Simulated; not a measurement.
# Settings and their price: 1T-ZrS2 zigzag nanoribbon, bare edges, Se on S sites (64 atoms)

The cell holds 64 atoms: 24 Zr, 35 S and 5 Se. Cell: a = 29.280 Å, b = 17.396 Å, c = 12.920 Å, α = 90.0°, β = 90.0°, γ = 90.0°. It derives from ZrS2 (1T-ZrS2) and ZrSe2. 1T-ZrS2 (a = 3.66 Å), rectangular cell with x along the zigzag direction; strip nominally 8 Å wide, 8 periods, 10 Å of vacuum, 5 of 40 S replaced by Se at random; not relaxed, displaced by a Gaussian of 0.02 Å. Vacuum lies along b and c. The structure repeats along a.

Geometry: as built.

Reference run: Kohn-Sham DFT, PBE, PAW (set soft_2, large core), plane waves, cutoff 420 eV, Γ point, gaussian smearing of 0.05 eV.

| Property | Result |
| --- | --- |
| r.m.s. force component | 0.8905 eV/Å |
| spacing of highest filled and lowest empty level | 0.053 eV |
| SCF cycles | 22 |
| time | 65 s on 8 threads of Arm Neoverse V2, shared host |

**Question.** The same geometry is run again with each of these changes. How far do the results move, and how long does each run take?
- functional LDA (small core)
- functional revPBE
- k-mesh 2×1×1
- support functions low
- small-core PAW
- accuracy high
- repeat of the reference

Each row is set against the plane-wave reference (Kohn-Sham DFT, PBE, PAW (set soft_2, large core), plane waves; r.m.s. force component 0.891 eV/Å). Energies are set beside the reference only for runs with its functional, potentials and electron count. Times are for 8 threads of Arm Neoverse V2, shared host. The reference's time includes grids, which some other runs skip.

```csv
run,"Δ force, r.m.s. (meV/Å)",share of r.m.s. force (%),Δ energy (meV/atom),cycles,time,host memory (GiB)
reference,-,-,-,22,65 s,6.4
functional LDA (small core),293,32.9,-,19,52 s,6.2
functional revPBE,81.9,9.20,-,21,62 s,6.3
k-mesh 2×1×1,17.2,1.93,-0.235,21,2.5 min,12
support functions low,0.36,0.0405,-0.315,26,3.7 min,7.5
small-core PAW,2.15,0.241,-,19,55 s,6.7
accuracy high,0.014,0.0015,0,23,70 s,7.0
repeat of the reference,0.001,1.0e-4,0,22,61 s,6.3
```

Among the changes of functional, dispersion, potentials or spin set against this reference that can be judged, functional revPBE moves the forces most, by 82 meV/Å r.m.s. (9.2 %). Left aside, for changing more than the model or being in doubt: functional LDA (small core) (293 meV/Å). Among numerical settings the force difference runs from 0.014 meV/Å (accuracy high) to 17 meV/Å (k-mesh 2×1×1). The tighter setting k-mesh 2×1×1 moves forces by 1.9 %, so the reference isn't converged in that respect. At 64 atoms the run with support functions low takes roughly 3.4 times the time of plane waves (whose run also made extra analyses, so the like-for-like ratio is larger), in 26 SCF cycles against 22. Differences between support functions and plane waves include what basis error the plane-wave run still has. The main run has no spin polarisation, so any moments at edges, vacancies or dangling bonds can't form in it.

[Logs are printed without paths, hosts, clocks, repeated set-up lines and the standing remarks that a program may print on its own settings, such as how far it seeks lower states.]

[Hosts, paths, dates, database ids (printed as entryN), source tags and the programs' standing remarks are cut or masked in the printed files.]
